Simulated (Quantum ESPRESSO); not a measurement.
# Mg3ZnO4 (ordered alloy, x = 0.25, cubic ordering, run in its primitive cell, cell built by hand): band edges, effective masses and transport

How do electrons and holes move in Mg3ZnO4 (ordered alloy, x = 0.25, cubic ordering, run in its primitive cell, cell built by hand)? Find the band edges, their curvature and the transport coefficients against doping.

Program: Quantum ESPRESSO 7.5. Level of theory: DFT PBEsol, scalar-relativistic, plane waves, GBRV ultrasoft pseudopotentials. Results are calculated unless marked as measured.

The structure was built from a prototype and need not be the compound's stable phase.

## 1. The structure

The structure is cubic, space group Pm-3m (No. 221). The conventional cell has a = 4.229 Å, b = 4.229 Å, c = 4.229 Å, α = 90.00°, β = 90.00°, γ = 90.00°. Zn has 6 O at 2.11 Å nearest. Nearest to Mg lie 6 O at 2.11 Å. Nearest to O lie 6 Mg at 2.11 Å. O has 4 Mg at 2.11 Å and 2 Zn at 2.11 Å nearest. Farther neighbours and most contacts between anions are not listed.

As a file:

```cif
data_structure
_symmetry_space_group_name_H-M 'Pm-3m'
_symmetry_Int_Tables_number 221
_cell_length_a 4.2290
_cell_length_b 4.2290
_cell_length_c 4.2290
_cell_angle_alpha 90.000
_cell_angle_beta 90.000
_cell_angle_gamma 90.000
_cell_volume 75.63
loop_
_atom_site_label
_atom_site_type_symbol
_atom_site_symmetry_multiplicity
_atom_site_Wyckoff_symbol
_atom_site_fract_x
_atom_site_fract_y
_atom_site_fract_z
_atom_site_occupancy
Zn1 Zn 1 a 0.00000 0.00000 0.00000 1
Mg1 Mg 3 c 0.00000 0.50000 0.50000 1
O1 O 1 b 0.50000 0.50000 0.50000 1
O2 O 3 d 0.50000 0.00000 0.00000 1
```

## 2. A first look on a coarse mesh

A coarse mesh with broad smearing shows cheaply whether there is a gap and how far the cell is from rest. The later settings follow from it.

The input, probe.in:

```
 &control
    calculation='scf',
    prefix='x',
    outdir='./tmp',
    pseudo_dir='./pseudo',
    tprnfor=.true.,
    tstress=.true.,
    verbosity='high',
 /
 &system
    ibrav=0,
    nat=8,
    ntyp=3,
    ecutwfc=45.0,
    ecutrho=270.0,
    occupations='smearing',
    smearing='gaussian',
    degauss=0.01,
 /
 &electrons
    conv_thr=1.0d-07,
    mixing_beta=0.7,
    electron_maxstep=100,
 /
ATOMIC_SPECIES
 Zn     65.3800  Zn.upf
 Mg     24.3050  Mg.upf
 O      15.9990  O.upf
CELL_PARAMETERS angstrom
     4.229000000    0.000000000    0.000000000
     0.000000000    4.229000000    0.000000000
     0.000000000    0.000000000    4.229000000
ATOMIC_POSITIONS crystal
 Zn     0.000000000   0.000000000   0.000000000
 Mg     0.000000000   0.500000000   0.500000000
 Mg     0.500000000   0.000000000   0.500000000
 Mg     0.500000000   0.500000000   0.000000000
 O      0.500000000   0.500000000   0.500000000
 O      0.500000000   0.000000000   0.000000000
 O      0.000000000   0.500000000   0.000000000
 O      0.000000000   0.000000000   0.500000000
K_POINTS automatic
 4 4 4 0 0 0
```

Run with:

```sh
$ OMP_NUM_THREADS=1 mpirun -n 8 pw.x -nk 8 -in probe.in > probe.out
```

Output:

```text
Program PWSCF v.7.5

     This program is part of the open-source Quantum ESPRESSO suite
     for quantum simulation of materials; please cite
         "P. Giannozzi et al., J. Phys.:Condens. Matter 21 395502 (2009);
         "P. Giannozzi et al., J. Phys.:Condens. Matter 29 465901 (2017);
         "P. Giannozzi et al., J. Chem. Phys. 152 154105 (2020);
     in publications or presentations arising from this work. More details at

     Message from routine setup:
     using ibrav=0 with symmetry is DISCOURAGED, use correct ibrav instead

     G-vector sticks info
     --------------------
     sticks:   dense  smooth     PW     G-vecs:    dense   smooth      PW
     Sum        1369     917    277                38161    20815    3431

     Using Slab Decomposition

     bravais-lattice index     =            0
     lattice parameter (alat)  =       7.9917  a.u.
     unit-cell volume          =     510.3988 (a.u.)^3
     number of atoms/cell      =            8
     number of atomic types    =            3
     number of electrons       =        74.00
     number of Kohn-Sham states=           44
     kinetic-energy cutoff     =      45.0000  Ry
     charge density cutoff     =     270.0000  Ry
     scf convergence threshold =      1.0E-07
     mixing beta               =       0.7000
     number of iterations used =            8  plain     mixing
     Exchange-correlation= SLA  PW   PSX  PSC
                           (   1   4  10   8   0   0   0)

     celldm(1)=   7.991652  celldm(2)=   0.000000  celldm(3)=   0.000000
     celldm(4)=   0.000000  celldm(5)=   0.000000  celldm(6)=   0.000000

     crystal axes: (cart. coord. in units of alat)
               a(1) = (   1.000000   0.000000   0.000000 )
               a(2) = (   0.000000   1.000000   0.000000 )
               a(3) = (   0.000000   0.000000   1.000000 )

     reciprocal axes: (cart. coord. in units 2 pi/alat)
               b(1) = (  1.000000  0.000000  0.000000 )
               b(2) = (  0.000000  1.000000  0.000000 )
               b(3) = (  0.000000  0.000000  1.000000 )

     PseudoPot. # 1 for Zn read from file:
     ./pseudo/Zn.upf
     Pseudo is Ultrasoft, Zval = 20.0
     Using radial grid of  943 points,  6 beta functions with:
                l(1) =   0
                l(2) =   0
                l(3) =   1
                l(4) =   1
                l(5) =   2
                l(6) =   2
     Q(r) pseudized with  8 coefficients,  rinner =    1.100   1.100   1.100
                                                       1.100   1.100

     PseudoPot. # 2 for Mg read from file:
     ./pseudo/Mg.upf
     Pseudo is Ultrasoft, Zval = 10.0
     Using radial grid of  821 points,  7 beta functions with:
                l(1) =   0
                l(2) =   0
                l(3) =   0
                l(4) =   1
                l(5) =   1
                l(6) =   2
                l(7) =   2
     Q(r) pseudized with  8 coefficients,  rinner =    1.200   1.200   1.200
                                                       1.200   1.200

     PseudoPot. # 3 for O  read from file:
     ./pseudo/O.upf
     Pseudo is Ultrasoft + core correction, Zval =  6.0
     Using radial grid of  737 points,  5 beta functions with:
                l(1) =   0
                l(2) =   0
                l(3) =   1
                l(4) =   1
                l(5) =   2
     Q(r) pseudized with  8 coefficients,  rinner =    0.900   0.900   0.900
                                                       0.900   0.900

     atomic species   valence    mass     pseudopotential
     Zn               20.00    65.38000     Zn( 1.00)
     Mg               10.00    24.30500     Mg( 1.00)
     O                 6.00    15.99900     O ( 1.00)

     48 Sym. Ops., with inversion, found

                                    s                        frac. trans.

      isym =  1     identity

 cryst.   s( 1) = (     1          0          0      )
                  (     0          1          0      )
                  (     0          0          1      )

 cart.    s( 1) = (  1.0000000  0.0000000  0.0000000 )
                  (  0.0000000  1.0000000  0.0000000 )
                  (  0.0000000  0.0000000  1.0000000 )

      isym =  2     180 deg rotation - cart. axis [0,0,1]

 cryst.   s( 2) = (    -1          0          0      )
                  (     0         -1          0      )
                  (     0          0          1      )

 cart.    s( 2) = ( -1.0000000  0.0000000  0.0000000 )
                  (  0.0000000 -1.0000000  0.0000000 )
                  (  0.0000000  0.0000000  1.0000000 )

      isym =  3     180 deg rotation - cart. axis [0,1,0]

 cryst.   s( 3) = (    -1          0          0      )
                  (     0          1          0      )
                  (     0          0         -1      )

 cart.    s( 3) = ( -1.0000000  0.0000000  0.0000000 )
                  (  0.0000000  1.0000000  0.0000000 )
                  (  0.0000000  0.0000000 -1.0000000 )

      isym =  4     180 deg rotation - cart. axis [1,0,0]

 cryst.   s( 4) = (     1          0          0      )
                  (     0         -1          0      )
                  (     0          0         -1      )

 cart.    s( 4) = (  1.0000000  0.0000000  0.0000000 )
                  (  0.0000000 -1.0000000  0.0000000 )
                  (  0.0000000  0.0000000 -1.0000000 )

      isym =  5     180 deg rotation - cart. axis [1,1,0]

 cryst.   s( 5) = (     0          1          0      )
[...]
cart.    s( 5) = (  0.0000000  1.0000000  0.0000000 )
[...]
isym =  6     180 deg rotation - cart. axis [1,-1,0]

 cryst.   s( 6) = (     0         -1          0      )
[...]
cart.    s( 6) = (  0.0000000 -1.0000000  0.0000000 )
[...]
isym =  7      90 deg rotation - cart. axis [0,0,-1]

 cryst.   s( 7) = (     0         -1          0      )
[...]
cart.    s( 7) = (  0.0000000  1.0000000  0.0000000 )
[...]
isym =  8      90 deg rotation - cart. axis [0,0,1]

 cryst.   s( 8) = (     0          1          0      )
[...]
cart.    s( 8) = (  0.0000000 -1.0000000  0.0000000 )
[...]
isym =  9     180 deg rotation - cart. axis [1,0,1]

 cryst.   s( 9) = (     0          0          1      )
[...]
cart.    s( 9) = (  0.0000000  0.0000000  1.0000000 )
[...]
isym = 10     180 deg rotation - cart. axis [-1,0,1]

 cryst.   s(10) = (     0          0         -1      )
[...]
0.0000   0.0000   0.0000   0.0000

          k = 0.0000 0.0000-0.5000 (  2594 PWs)   bands (ev):

[...]
19.5347  19.6647  19.6647  20.4181

     occupation numbers
[...]
0.0000   0.0000   0.0000   0.0000

          k = 0.0000 0.2500 0.2500 (  2624 PWs)   bands (ev):

[...]
18.5688  19.0108  19.3291  19.7297

     occupation numbers
[...]
0.0000   0.0000   0.0000   0.0000

          k = 0.0000 0.2500-0.5000 (  2590 PWs)   bands (ev):

[...]
19.0167  19.3896  19.6183  19.8660

     occupation numbers
[...]
0.0000   0.0000   0.0000   0.0000

          k = 0.0000-0.5000-0.5000 (  2624 PWs)   bands (ev):

[...]
17.8725  19.5467  20.1368  20.1782

     occupation numbers
[...]
0.0000   0.0000   0.0000   0.0000

          k = 0.2500 0.2500 0.2500 (  2605 PWs)   bands (ev):

[...]
17.9463  19.0398  20.1887  20.1888

     occupation numbers
[...]
0.0000   0.0000   0.0000   0.0000

          k = 0.2500 0.2500-0.5000 (  2578 PWs)   bands (ev):

[...]
17.8801  18.9752  20.3506  20.6281

     occupation numbers
[...]
0.0000   0.0000   0.0000   0.0000

          k = 0.2500-0.5000-0.5000 (  2592 PWs)   bands (ev):

[...]
16.9447  18.9331  20.7252  20.8625

     occupation numbers
[...]
0.0000   0.0000   0.0000   0.0000

          k =-0.5000-0.5000-0.5000 (  2608 PWs)   bands (ev):

[...]
-7.4063  -7.4063  -7.4063  -7.2214   2.6694   3.2517   3.2517   3.2517
     3.6996   3.6996   5.4732   5.4732   5.4732   7.8278   7.8278   7.8278
     8.0726   8.0726   8.0726   9.5936   9.5936  15.7226  15.7226  15.7226
    16.2676  18.9662  21.0532  21.0532

     occupation numbers
     1.0000   1.0000   1.0000   1.0000   1.0000   1.0000   1.0000   1.0000
     1.0000   1.0000   1.0000   1.0000   1.0000   1.0000   1.0000   1.0000
     1.0000   1.0000   1.0000   1.0000   1.0000   1.0000   1.0000   1.0000
     1.0000   1.0000   1.0000   1.0000   1.0000   1.0000   1.0000   1.0000
     1.0000   1.0000   1.0000   1.0000   1.0000   0.0000   0.0000   0.0000
     0.0000   0.0000   0.0000   0.0000

     the Fermi energy is    10.5899 ev

!    total energy              =    -966.33959378 Ry
     estimated scf accuracy    <       0.00000003 Ry
     smearing contrib. (-TS)   =      -0.00000000 Ry
     internal energy E=F+TS    =    -966.33959378 Ry

     The total energy is F=E-TS. E is the sum of the following terms:
     one-electron contribution =    -655.19244416 Ry
     hartree contribution      =     354.35846727 Ry
     xc contribution           =    -121.34941724 Ry
     ewald contribution        =    -544.15619964 Ry

     convergence has been achieved in   9 iterations

     Forces acting on atoms (cartesian axes, Ry/au):

     atom    1 type  1   force =     0.00000000    0.00000000    0.00000000
     atom    2 type  2   force =     0.00000000    0.00000000    0.00000000
     atom    3 type  2   force =     0.00000000    0.00000000    0.00000000
     atom    4 type  2   force =     0.00000000    0.00000000    0.00000000
     atom    5 type  3   force =     0.00000000    0.00000000    0.00000000
     atom    6 type  3   force =     0.00000000    0.00000000    0.00000000
     atom    7 type  3   force =     0.00000000    0.00000000    0.00000000
     atom    8 type  3   force =     0.00000000    0.00000000    0.00000000
     The non-local contrib.  to forces
     atom    1 type  1   force =     0.00000000    0.00000000    0.00000000
     atom    2 type  2   force =     0.00000000    0.00000000    0.00000000
     atom    3 type  2   force =     0.00000000    0.00000000    0.00000000
     atom    4 type  2   force =     0.00000000    0.00000000    0.00000000
     atom    5 type  3   force =     0.00000000    0.00000000    0.00000000
     atom    6 type  3   force =     0.00000000    0.00000000    0.00000000
     atom    7 type  3   force =     0.00000000    0.00000000    0.00000000
     atom    8 type  3   force =     0.00000000    0.00000000    0.00000000
     The ionic contribution  to forces
[...]
The local contribution  to forces
[...]
The core correction contribution to forces
[...]
The Hubbard contrib.    to forces
[...]
The SCF correction term to forces
     atom    1 type  1   force =     0.00000000    0.00000000   -0.00000000
     atom    2 type  2   force =     0.00000000    0.00000000   -0.00000000
     atom    3 type  2   force =    -0.00000000    0.00000000   -0.00000000
     atom    4 type  2   force =    -0.00000000    0.00000000   -0.00000000
     atom    5 type  3   force =    -0.00000000   -0.00000000   -0.00000000
     atom    6 type  3   force =    -0.00000000    0.00000000    0.00000000
     atom    7 type  3   force =    -0.00000000    0.00000000    0.00000000
     atom    8 type  3   force =    -0.00000000   -0.00000000   -0.00000000

     Total force =     0.000000     Total SCF correction =     0.000000

     Computing stress (Cartesian axis) and pressure

          total   stress  (Ry/bohr**3)                   (kbar)     P=        0.13
   0.00000086   0.00000000   0.00000000            0.13        0.00        0.00
   0.00000000   0.00000086   0.00000000            0.00        0.13        0.00
   0.00000000   0.00000000   0.00000086            0.00        0.00        0.13

     kinetic stress (kbar)  28509.42      0.00      0.00
                                0.00  28509.42      0.00
                                0.00      0.00  28509.42

     local   stress (kbar)  -3501.37      0.00     -0.00
                                0.00  -3501.37      0.00
                               -0.00      0.00  -3501.37

     nonloc. stress (kbar)   4323.42      0.00      0.00
                                0.00   4323.42      0.00
                                0.00      0.00   4323.42

     hartree stress (kbar)  34043.92     -0.00      0.00
                               -0.00  34043.92     -0.00
                                0.00     -0.00  34043.92

     exc-cor stress (kbar) -10785.28      0.00     -0.00
                                0.00 -10785.28      0.00
                               -0.00      0.00 -10785.28

     corecor stress (kbar)   -311.82      0.00      0.00
                                0.00   -311.82     -0.00
                                0.00     -0.00   -311.82

     ewald   stress (kbar) -52278.17      0.00     -0.00
                                0.00 -52278.17     -0.00
                               -0.00     -0.00 -52278.17

     hubbard stress (kbar)      0.00      0.00      0.00
                                0.00      0.00      0.00
                                0.00      0.00      0.00

     DFT-D   stress (kbar)      0.00      0.00      0.00
[...]
XDM     stress (kbar)      0.00      0.00      0.00
[...]
dft-nl  stress (kbar)      0.00      0.00      0.00
                                0.00      0.00      0.00
                                0.00      0.00      0.00

     TS-vdW  stress (kbar)      0.00      0.00      0.00
                                0.00      0.00      0.00
                                0.00      0.00      0.00

     MDB     stress (kbar)      0.00      0.00      0.00
                                0.00      0.00      0.00
                                0.00      0.00      0.00

     3D-RISM stress (kbar)      0.00      0.00      0.00
                                0.00      0.00      0.00
                                0.00      0.00      0.00

     Writing all to output data dir ./tmp/x.save/ :
     XML data file, charge density, pseudopotentials, collected wavefunctions

   JOB DONE.
```

The job ended after 11 s (8 MPI ranks of Arm Neoverse N1, shared host; peak memory 0.09 GiB).

A gap read on the k-mesh alone can miss the band edges.

This step gave:

| Item | Value |
| --- | --- |
| free energy | -13147.7200 eV |
| energy per atom | -1643.4650 eV |
| volume per atom | 9.454 Å³ |
| pressure | 0.01300 GPa |
| gap on the ground-state mesh | 2.242 eV |

The cell starts near rest (0.0 GPa), and the mesh shows a gap of 2.24 eV.

(Continued in part 2 of 6.)

[Launcher and loader lines and one remark on files are left out of these logs.]

[Logs are printed without paths, hosts, clocks, repeated set-up lines and the standing remarks that a program may print on its own settings, such as how far it seeks lower states.]

[Hosts, paths, dates, database ids (printed as entryN), source tags and the programs' standing remarks are cut or masked in the printed files.]
